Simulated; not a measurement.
Computed results, one entry a study.

**TiSn (model cell, started as rocksalt type): the cell at rest**

The structure is cubic, space group Fm-3m (No. 225). Conventional cell: a = 5.601 Å, b = 5.601 Å, c = 5.601 Å, α = 90.00°, β = 90.00°, γ = 90.00°. Ti has 6 Sn at 2.80 Å nearest. Nearest to Sn lie 6 Ti at 2.80 Å. Farther neighbours are not listed.

```xyz
2
Lattice="0.0000 2.8006 2.8006 2.8006 0.0000 2.8006 2.8006 2.8006 0.0000" Properties=species:S:1:pos:R:3 pbc="T T T"
Ti    0.0000    0.0000    0.0000
Sn    2.8006    2.8006    2.8006
```

```yaml
method: DFT PBE, scalar-relativistic, plane waves, PAW
program: unnamed code
settings_of_one_run: cutoff 420 eV, 12×12×12 k-mesh, Methfessel-Paxton occupations, smearing width 0.15 eV
cost: 3 runs, 8.1 s in all on 4 threads of Arm Neoverse V2, shared host (the runs of this entry)
notes: The structure was built from a prototype and need not be the compound’s stable phase. Spin-orbit coupling is left out, which can matter for the heavy elements here. The starting cell was built on a prototype and not taken from a measurement, so the phase need not exist.
space_group_after_relaxation_within_0p01_a: Fm-3m
lattice_constant_a: 5.601 Å
lattice_constant_b: 5.601 Å
lattice_constant_c: 5.601 Å
volume_per_atom: 22.0 Å³
```

The forces vanish by symmetry and the pressure is 0.000 GPa, within the tolerances set. The cell now holds 21.97 Å³/atom. The relaxation keeps the symmetry of its start, so it says nothing on stability against lower symmetry.

[Logs are printed without paths, hosts, clocks, repeated set-up lines and the standing remarks that a program may print on its own settings, such as how far it seeks lower states.]

[Hosts, paths, dates, database ids (printed as entryN), source tags and the programs' standing remarks are cut or masked in the printed files.]
